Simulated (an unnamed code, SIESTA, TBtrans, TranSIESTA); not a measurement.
# 2 Zn atoms in a C chain (relaxed at zero bias, lead layers held): electron transport, part 2 of 4

A study of how the conductance of 2 Zn atoms in a C chain (relaxed at zero bias, lead layers held) changes with the level of theory. The current runs along the third cell vector; the first and last atoms are layers of the leads.

SIESTA 5.4.2, the unnamed code, TranSIESTA 5.4.2 and TBtrans 5.4.2; PBE, numerical atomic orbitals (DZP), PseudoDojo norm-conserving files converted to PSML; other levels are named step by step (the session's first sound run).

So far. Step 2 (Relaxation with the leads held): The path lists 5 of the run's 6 geometries; the energy of the last one is missing from the table. From the first geometry to the last the energy changes by -0.515 eV. Step 3 (The same cell by plane waves): The time given ran out before the run ended, so this step gives no result.

### Step 4. The electrode

This step: PBE, numerical atomic orbitals (DZP), PseudoDojo norm-conserving files converted to PSML; periodic bulk run (SIESTA 5.4.2).

System of this step: principal layer of the lead. The cell holds 6 atoms: 6 C. Its edges and angles: a = 9.000 Å, b = 9.000 Å, c = 7.680 Å, α = 90.0°, β = 90.0°, γ = 90.0°. Vacuum lies along a and b. The structure's axis is c.

The half-infinite leads enter through self-energies, which come from the Hamiltonian of one bulk principal layer. This run also gives the lead's Fermi level, to which the junction is matched.

The input, ELEC.fdf:

```
SystemLabel ELEC
NumberOfAtoms 6
NumberOfSpecies 2
%block ChemicalSpeciesLabel
  1 6 C
  2 30 Zn
%endblock ChemicalSpeciesLabel
LatticeConstant 1.0 Ang
%block LatticeVectors
  9.000000 0.000000 0.000000
  0.000000 9.000000 0.000000
  0.000000 0.000000 7.680000
%endblock LatticeVectors
AtomicCoordinatesFormat Ang
%block AtomicCoordinatesAndAtomicSpecies
  4.500000 4.500000 0.640000 1
  4.500000 4.500000 1.920000 1
  4.500000 4.500000 3.200000 1
  4.500000 4.500000 4.480000 1
  4.500000 4.500000 5.760000 1
  4.500000 4.500000 7.040000 1
%endblock AtomicCoordinatesAndAtomicSpecies
XC.Functional GGA
XC.Authors PBE
PAO.BasisSize DZP
PAO.EnergyShift 0.01 Ry
PAO.SplitNorm 0.15
Mesh.Cutoff 300 Ry
ElectronicTemperature 300 K
Spin non-polarized
MaxSCFIterations 200
SCF.MustConverge true
SCF.DM.Tolerance 0.0001
SCF.H.Tolerance 0.001 eV
SCF.Mixer.Method Pulay
SCF.Mixer.Weight 0.1
SCF.Mixer.History 10
WriteMullikenPop 1
%block kgrid.MonkhorstPack
  1 0 0 0.0
  0 1 0 0.0
  0 0 40 0.0
%endblock kgrid.MonkhorstPack
Diag.ParallelOverK true
TS.HS.Save true
TS.DE.Save true
```

Run with:

```console
$ OMP_NUM_THREADS=1 mpirun -n 2 siesta ELEC.fdf > dzp.lead.out
```

Output:

```text
[set-up: chosen lines alone; mixer, timer, moment and ruler lines and repeats of a warning are left out throughout]
                           *  WELCOME TO SIESTA  *
reinit: Reading from file ELEC.fdf
reinit: System Label: ELEC
Semicore shell(s) with  8 electrons included in the valence for Zn
%block PAO.Basis                 # Define Basis set
# WARNING: This information might be incomplete!
C                     2                    # Species label, number of l-shells
 n=2   0   2                         # n, l, Nzeta
   4.484      3.048
   1.000      1.000
 n=2   1   2 P   1                   # n, l, Nzeta, Polarization, NzetaPol
   5.436      3.692
   1.000      1.000
Zn                    5                    # Species label, number of l-shells
 n=3   0   1                         # n, l, Nzeta
   2.063
   1.000
 n=4   0   2                         # n, l, Nzeta
   5.524      3.917
   1.000      1.000
 n=3   1   1                         # n, l, Nzeta
   2.281
   1.000
 n=4   1   1                         # n, l, Nzeta
   5.524
   1.000
 n=3   2   2                         # n, l, Nzeta
   3.525      2.132
   1.000      1.000
%endblock PAO.Basis
siesta: System type = chain
initatomlists: Number of atoms, orbitals, and projectors:      6    78    48
redata: Spin configuration                          = none
redata: Mesh Cutoff                                 =   300.0000 Ry
redata: Max. number of SCF Iter                     =      200
Total number of electrons:    24.000000
siesta: k-grid: Number of k-points = 21
Attempting to read DM from file... Failed...
InitMesh: MESH = 96 x 96 x 90 = 829440
InitMesh: Mesh cutoff (required, used) =   300.000   314.456 Ry
[...]
iscf     Eharris(eV)        E_KS(eV)     FreeEng(eV)     dDmax    Ef(eV) dHmax(eV)
   scf:    1     -981.217902     -973.692899     -973.696584  1.930647 -6.345025  3.798886
   scf:    2     -973.998045     -973.847528     -973.851213  0.010754 -6.104926  3.228844
   scf:    3     -974.535045     -974.262863     -974.266543  0.067568 -4.781431  0.081732
   scf:    4     -974.115722     -974.200453     -974.204136  0.031345 -5.430350  1.277848
   scf:    5     -974.304802     -974.263290     -974.266970  0.028418 -4.857202  0.020161
   scf:    6     -974.263304     -974.263297     -974.266977  0.000131 -4.853364  0.012964
mix: Pulay -- inversion failed, > SVD [rank/size] 2 / 5
   scf:    7     -974.263307     -974.263303     -974.266984  0.000305 -4.847455  0.000165
   scf:    8     -974.263303     -974.263303     -974.266984  0.000005 -4.847509  0.000091
SCF Convergence by DM+H criterion
max |DM_out - DM_in|         :     0.0000045924
max |H_out - H_in|      (eV) :     0.0000905189
SCF cycle converged after 8 iterations
[...]
siesta: E_KS(eV) =             -974.2633
[...]
Max    0.000000    constrained
[...]
siesta: Final energy (eV):
siesta:  Band Struct. =    -314.897957
siesta:       Kinetic =     656.708315
siesta:       Hartree =    1279.630369
siesta:         Edftu =       0.000000
siesta:       Eso     =       0.000000
siesta:    Ext. field =       0.000000
siesta:         Exch. =    -314.772150
siesta:         Corr. =     -28.551503
siesta:     Bulk bias =       0.000000
siesta:   Exch.-corr. =    -343.323653
siesta:  Ion-electron =   -3157.307334
siesta:       Ion-ion =     590.029000
siesta:       Ekinion =       0.000000
siesta: D3 dispersion =       0.000000
siesta:         Total =    -974.263303
siesta:         Fermi =      -4.847509
[...]
WARNING: BASIS_ENTHALPY and BASIS_HARRIS_ENTHALPY files are deprecated. They will be removed in future releases.
[...]
Mulliken Atomic Populations:
Atom #   charge [q] valence [e]  Species
     1     0.000000    4.000000  C
     2    -0.000000    4.000000  C
     3    -0.000000    4.000000  C
     4     0.000000    4.000000  C
     5     0.000000    4.000000  C
     6    -0.000000    4.000000  C
--------------------
 Total     0.000000
[...]
Job completed
Job completed
```

Numbers from this step:

```yaml
free_energy: -974.2670 eV
fermi_energy: -4.848 eV
orbitals: 78
largest_coupling_past_the_next_principal_layer: 0 eV
```

SIESTA lists orbital radii in bohr. The longest on the lead's atoms, 5.44 bohr, is 2.88 Å, so two such orbitals overlap up to 5.75 Å; the nearest atoms of layers two apart are 8.96 Å apart. The projectors of the pseudopotentials let the Hamiltonian reach a little farther than the overlap.

A principal layer may touch only the next one. The stored Hamiltonian has no element past the next layer.

### Step 5. The junction at zero bias, case PBE, DZP

This step: PBE, numerical atomic orbitals (DZP), PseudoDojo norm-conserving files converted to PSML; open system by non-equilibrium Green functions (TranSIESTA 5.4.2).

System of this step: 2 Zn atoms in a C chain as built, then relaxed. The cell holds 18 atoms: 16 C and 2 Zn. Cell: a = 9.000 Å, b = 9.000 Å, c = 25.518 Å, α = 90.0°, β = 90.0°, γ = 90.0°. Regions: left electrode layer, 6 atoms (6 C); scattering region, 6 atoms (4 C and 2 Zn); right electrode layer, 6 atoms (6 C). Vacuum lies along a and b. The structure's axis is c.

Now the junction itself. A periodic cycle gives a start, then the density is found from Green functions with open boundaries, summed on a complex contour that starts below the deepest valence shell.

The input, DEV.fdf:

```
SystemLabel DEV
NumberOfAtoms 18
NumberOfSpecies 2
%block ChemicalSpeciesLabel
  1 6 C
  2 30 Zn
%endblock ChemicalSpeciesLabel
LatticeConstant 1.0 Ang
%block LatticeVectors
  9.000000 0.000000 0.000000
  0.000000 9.000000 0.000000
  0.000000 0.000000 25.518000
%endblock LatticeVectors
AtomicCoordinatesFormat Ang
%block AtomicCoordinatesAndAtomicSpecies
  4.500000 4.500000 0.640000 1
  4.500000 4.500000 1.920000 1
  4.500000 4.500000 3.200000 1
  4.500000 4.500000 4.480000 1
  4.500000 4.500000 5.760000 1
  4.500000 4.500000 7.040000 1
  4.500000 4.500000 8.400414 1
  4.500000 4.500000 9.674943 1
  4.500000 4.500000 11.554823 2
  4.500000 4.500000 13.963174 2
  4.500000 4.500000 15.843079 1
  4.500000 4.500000 17.117563 1
  4.500000 4.500000 18.478000 1
  4.500000 4.500000 19.758000 1
  4.500000 4.500000 21.038000 1
  4.500000 4.500000 22.318000 1
  4.500000 4.500000 23.598000 1
  4.500000 4.500000 24.878000 1
%endblock AtomicCoordinatesAndAtomicSpecies
XC.Functional GGA
XC.Authors PBE
PAO.BasisSize DZP
PAO.EnergyShift 0.01 Ry
PAO.SplitNorm 0.15
Mesh.Cutoff 300 Ry
ElectronicTemperature 300 K
Spin non-polarized
MaxSCFIterations 200
SCF.MustConverge true
SCF.DM.Tolerance 0.002
SCF.H.Tolerance 0.03 eV
TS.SCF.DM.Tolerance 0.0001
TS.SCF.H.Tolerance 2.205e-04 Ry
SCF.Mixer.Method Pulay
SCF.Mixer.Weight 0.1
SCF.Mixer.History 10
WriteMullikenPop 1
%block kgrid.MonkhorstPack
  1 0 0 0.0
  0 1 0 0.0
  0 0 6 0.0
%endblock kgrid.MonkhorstPack
%block TS.Elecs
  Left
  Right
%endblock TS.Elecs
%block TS.Elec.Left
  HS ELEC.TSHS
  DM-init bulk
  chemical-potential Left
  semi-inf-direction -A3
  electrode-position 1
  bulk true
  Eta 0.0001 eV
  Out-of-core true
  tbt.Out-of-core false
%endblock TS.Elec.Left
%block TS.Elec.Right
  HS ELEC.TSHS
  DM-init bulk
  chemical-potential Right
  semi-inf-direction +A3
  electrode-position end -1
  bulk true
  Eta 0.0001 eV
  Out-of-core true
  tbt.Out-of-core false
%endblock TS.Elec.Right
%block TS.ChemPots
  Left
  Right
%endblock TS.ChemPots
%block TS.ChemPot.Left
  mu V/2
  contour.eq
    begin
      C-Left
      T-Left
    end
%endblock TS.ChemPot.Left
%block TS.Contour.C-Left
  part circle
  from -150.0 eV + V/2 to -10 kT + V/2
  points 40
  method g-legendre
%endblock TS.Contour.C-Left
%block TS.Contour.T-Left
  part tail
  from prev to inf
  points 10
  method g-fermi
%endblock TS.Contour.T-Left
%block TS.ChemPot.Right
  mu -V/2
  contour.eq
    begin
      C-Right
      T-Right
    end
%endblock TS.ChemPot.Right
%block TS.Contour.C-Right
  part circle
  from -150.0 eV - V/2 to -10 kT - V/2
  points 40
  method g-legendre
%endblock TS.Contour.C-Right
%block TS.Contour.T-Right
  part tail
  from prev to inf
  points 10
  method g-fermi
%endblock TS.Contour.T-Right
TS.Elecs.Neglect.Principal true
TS.Contours.Eq.Pole 2.5 eV
%block TS.Contours.nEq
  neq
%endblock TS.Contours.nEq
%block TS.Contour.nEq.neq
  part line
  from -|V|/2 - 5 kT to |V|/2 + 5 kT
  delta 0.02 eV
  method mid-rule
%endblock TS.Contour.nEq.neq
SaveElectrostaticPotential true
DM.UseSaveDM true
SolutionMethod transiesta
TS.Voltage 0 eV
TS.SCF.dQ.Converge false
TS.Contours.nEq.Eta 0.005 eV
```

Run with:

```console
$ OMP_NUM_THREADS=1 mpirun -n 2 siesta DEV.fdf > dzp.scf0.out
```

Output:

```text
[set-up: chosen lines alone; mixer, timer, moment and ruler lines and repeats of a warning are left out throughout]
                           *  WELCOME TO SIESTA  *
reinit: Reading from file DEV.fdf
reinit: System Label: DEV
Semicore shell(s) with  8 electrons included in the valence for Zn
# WARNING: This information might be incomplete!
siesta: System type = chain
initatomlists: Number of atoms, orbitals, and projectors:     18   246   164
redata: Spin configuration                          = none
redata: Mesh Cutoff                                 =   300.0000 Ry
redata: Max. number of SCF Iter                     =      200
Total number of electrons:   104.000000
siesta: k-grid: Number of k-points = 4
ts: Voltage                                         =    0.0000 Volts
ts: Electronic temperature                          =  300.000000 K
ts: Solution method                                 =    BTD
ts:           >> Electrodes <<
ts: >> Left
ts:   Semi-infinite direction for electrode         = negative wrt. E3
ts:   Chemical shift                                =    0.000000 eV
ts:   Electronic temperature                        =  300.000000 K
ts:   Bulk H, S in electrode region                 =    T
ts: >> Right
ts:   Semi-infinite direction for electrode         = positive wrt. E3
ts:   Chemical shift                                =    0.000000 eV
ts:   Electronic temperature                        =  300.000000 K
ts:   Bulk H, S in electrode region                 =    T
ts:            >> Residual contour <<
ts:    Number of poles                              =   16
ts:          >> Equilibrium contour <<
 Left principal cell is perfect!
 Right principal cell is perfect!
Attempting to read DM, EDM from TSDE file... Failed...
Attempting to read DM from file... Failed...
transiesta: Initialization run using siesta
InitMesh: MESH = 96 x 96 x 270 = 2488320
InitMesh: Mesh cutoff (required, used) =   300.000   309.411 Ry
[...]
iscf     Eharris(eV)        E_KS(eV)     FreeEng(eV)     dDmax    Ef(eV) dHmax(eV)
   scf:    1    -8708.226756   -12216.087687   -12216.119610  2.190767 -1.242997279.771014
   scf:    2   -11108.752064   -13389.660217   -13389.666572  6.136777 -8.734626133.672814
   scf:    3   -14102.673835   -13954.846574   -13954.846576  4.615327 -6.007460 21.201373
   scf:    4   -13968.226349   -13962.446351   -13962.446351  0.066370 -5.733952 13.959688
   scf:    5   -13967.293741   -13965.406105   -13965.406105  0.079126 -5.450729  8.066016
   scf:    6   -13966.872361   -13966.284212   -13966.284212  0.115205 -4.983826  2.432892
   scf:    7   -13966.370560   -13966.378878   -13966.378878  0.068115 -4.711693  1.113337
   scf:    8   -13966.407291   -13966.395013   -13966.395013  0.011642 -4.726591  0.724279
   scf:    9   -13966.408590   -13966.403947   -13966.403947  0.015279 -4.736879  0.190338
   scf:   10   -13966.404400   -13966.404445   -13966.404445  0.008086 -4.747677  0.119201
   scf:   11   -13966.404080   -13966.404527   -13966.404527  0.005803 -4.751597  0.129314
   scf:   12   -13966.405059   -13966.404925   -13966.404925  0.004773 -4.752525  0.050527
   scf:   13   -13966.405002   -13966.404977   -13966.404977  0.000751 -4.753527  0.027131
SCF Convergence by DM+H criterion
max |DM_out - DM_in|         :     0.0007511306
max |H_out - H_in|      (eV) :     0.0271306798
SCF cycle converged after 13 iterations
[...]
*  WELCOME TO TRANSIESTA  *
[...]
transiesta: Initializing bulk DM in electrodes.
[...]
transiesta: Charge distribution, target =    104.00000
Total charge                  [Q]  :    103.68149
Device                        [D]  :     54.36879
Left                          [E1] :    22.36502
Left                 / device [C1] :     1.47385
Right                         [E2] :    22.36502
Right                / device [C2] :     1.47382
Other                         [O]  :      1.63498
Excess charge                [dQ]  : -3.18511E-01
ts-q:         D        E1        C1        E2        C2         dQ
ts-q:    54.217    22.365    -0.559    22.365    -0.548 -0.452E+01
[...]
iscf     Eharris(eV)        E_KS(eV)     FreeEng(eV)     dDmax    Ef(eV) dHmax(eV)
ts-scf:    1   -14892.042140   -15074.624367   -15074.624367  4.692813 -4.753527 28.472568
ts-q:    58.180    22.365     1.520    22.365     1.519  0.358E+01
ts-scf:    2   -15166.427372   -15207.983540   -15207.983540  3.737330 -4.753527 23.892725
ts-q:    56.544    22.365     1.499    22.365     1.500  0.191E+01
ts-scf:    3   -15213.966905   -15211.634463   -15211.634463  1.466669 -4.753527 14.334936
ts-q:    55.896    22.365     1.547    22.365     1.547  0.136E+01
ts-scf:    4   -15207.128877   -15209.368498   -15209.368498  0.830944 -4.753527 10.359374
ts-q:    54.225    22.365     1.471    22.365     1.472 -0.466E+00
ts-scf:    5   -15150.769108   -15184.930191   -15184.930191  1.645755 -4.753527  2.838731
[... further lines left out ...]
ts-q:    54.434    22.365     1.585    22.365     1.583 -0.327E-01
ts-scf:   27   -15190.099874   -15193.746216   -15193.746216  0.145512 -4.753527  0.506900
ts-q:    54.282    22.365     1.545    22.365     1.548 -0.260E+00
ts-scf:   28   -15185.846425   -15189.937036   -15189.937036  0.094230 -4.753527  1.120167
ts-q:    54.423    22.365     1.582    22.365     1.581 -0.493E-01
ts-scf:   29   -15197.042955   -15193.499961   -15193.499961  0.086490 -4.753527  0.387745
ts-q:    54.364    22.365     1.569    22.365     1.569 -0.133E+00
ts-scf:   30   -15190.771476   -15192.166452   -15192.166452  0.031846 -4.753527  0.207318
ts-q:    54.439    22.365     1.585    22.365     1.583 -0.282E-01
ts-scf:   31   -15195.609298   -15193.880333   -15193.880333  0.047586 -4.753527  0.544655
ts-q:    54.389    22.365     1.575    22.365     1.574 -0.967E-01
ts-scf:   32   -15191.628152   -15192.776749   -15192.776749  0.030724 -4.753527  0.057890
ts-q:    54.382    22.365     1.573    22.365     1.573 -0.108E+00
ts-scf:   33   -15192.414977   -15192.598769   -15192.598769  0.004141 -4.753527  0.020641
ts-q:    54.383    22.365     1.573    22.365     1.573 -0.106E+00
ts-scf:   34   -15192.640426   -15192.619276   -15192.619276  0.000597 -4.753527  0.011954
ts-q:    54.384    22.365     1.573    22.365     1.573 -0.104E+00
ts-scf:   35   -15192.691894   -15192.655058   -15192.655058  0.001019 -4.753527  0.003190
ts-q:    54.383    22.365     1.573    22.365     1.573 -0.105E+00
ts-scf:   36   -15192.619278   -15192.637437   -15192.637437  0.000409 -4.753527  0.004384
ts-q:    54.384    22.365     1.573    22.365     1.573 -0.105E+00
ts-scf:   37   -15192.662711   -15192.649886   -15192.649886  0.000351 -4.753527  0.000983
ts-q:    54.384    22.365     1.573    22.365     1.573 -0.105E+00
ts-scf:   38   -15192.642090   -15192.646050   -15192.646050  0.000098 -4.753527  0.000841
SCF Convergence by DM+H criterion
max |DM_out - DM_in|         :     0.0000981096
max |H_out - H_in|      (eV) :     0.0008412493
     Q(TS) - Q(dev)          :    -0.1048437093
SCF cycle converged after 38 iterations
[...]
siesta: E_KS(eV) =           -13964.9615
[...]
Max    0.844656    constrained
[...]
Max    0.825078    constrained
[...]
transiesta: Charge distribution, target =    104.00000
Total charge                  [Q]  :    103.89516
Device                        [D]  :     54.38375
Left                          [E1] :    22.36502
Left                 / device [C1] :     1.57320
Right                         [E2] :    22.36502
Right                / device [C2] :     1.57318
Other                         [O]  :      1.63498
Excess charge                [dQ]  : -1.04844E-01
[...]
siesta: Final energy (eV):
siesta:  Band Struct. =   -2640.337227
siesta:       Kinetic =    6778.293126
siesta:       Hartree =   13301.196552
siesta:         Edftu =       0.000000
siesta:       Eso     =       0.000000
siesta:    Ext. field =       0.000000
siesta:         Exch. =   -1995.634963
siesta:         Corr. =    -138.076922
siesta:     Bulk bias =       0.000000
siesta:   Exch.-corr. =   -2133.711885
siesta:  Ion-electron =  -33652.979544
siesta:       Ion-ion =    1742.240289
siesta:       Ekinion =       0.000000
siesta: D3 dispersion =       0.000000
siesta:         Total =  -13964.961461
ts:         E-dN  =       0.000000
ts:     Band Stru =   -2042.801534
ts:       Kinetic =    5487.932352
ts:      Ion-elec =  -33590.303360
ts:         Total =  -15192.646050
siesta:         Fermi =      -4.753527
siesta: Atomic forces (eV/Ang):
siesta:      1    0.000000   -0.000000    0.005663
siesta:      2    0.000000    0.000000    0.028654
siesta:      3    0.000000   -0.000000    0.002944
siesta:      4   -0.000000   -0.000000   -0.056786
siesta:      5   -0.000000    0.000000    0.753516
siesta:      6   -0.000000   -0.000000    0.844237
siesta:      7    0.000000    0.000000    0.825078
siesta:      8    0.000000   -0.000000    0.083464
siesta:      9    0.000000    0.000000    0.010503
siesta:     10   -0.000000   -0.000000   -0.010187
siesta:     11   -0.000000   -0.000000   -0.087175
siesta:     12    0.000000    0.000000   -0.821189
siesta:     13    0.000000   -0.000000   -0.844656
siesta:     14    0.000000   -0.000000   -0.753614
siesta:     15    0.000000   -0.000000    0.056808
siesta:     16   -0.000000   -0.000000   -0.002941
siesta:     17   -0.000000   -0.000000   -0.028657
siesta:     18   -0.000000    0.000000   -0.005668
siesta: ----------------------------------------
siesta:    Tot    0.000000   -0.000000   -0.000007
[...]
WARNING: BASIS_ENTHALPY and BASIS_HARRIS_ENTHALPY files are deprecated. They will be removed in future releases.
[...]
Mulliken Atomic Populations:
Atom #   charge [q] valence [e]  Species
     1     0.000000    4.000000  C
     2    -0.000000    4.000000  C
     3     0.000007    3.999993  C
     4    -0.000631    4.000631  C
     5    -0.023024    4.023024  C
     6     0.054536    3.945464  C
     7    -0.047479    4.047479  C
     8    -0.466434    4.466434  C
     9     0.535441   19.464559  Zn
    10     0.535434   19.464566  Zn
    11    -0.466429    4.466429  C
    12    -0.047474    4.047474  C
    13     0.054554    3.945446  C
    14    -0.023032    4.023032  C
    15    -0.000631    4.000631  C
    16     0.000007    3.999993  C
    17     0.000000    4.000000  C
    18    -0.000000    4.000000  C
--------------------
 Total     0.104844
[...]
dhscf: Vacuum level (max, mean) =   -0.107368   -0.504183 eV
[...]
Job completed
Job completed
```

Numbers from this step:

```yaml
orbitals: 246
excess_charge_of_the_open_region: -0.105 e
```

The open region is not held to a fixed charge; it ends 0.10 electron under neutrality, which is much: levels can be shifted.

(Part 2 of 4 ends here.)

[Logs are printed without paths, hosts, clocks, repeated set-up lines and the standing remarks that a program may print on its own settings, such as how far it seeks lower states.]

[Hosts, paths, dates, database ids (printed as entryN), source tags and the programs' standing remarks are cut or masked in the printed files.]

[The hand estimate by Mott's formula is printed only where it lies within 25 % of the full integral.]
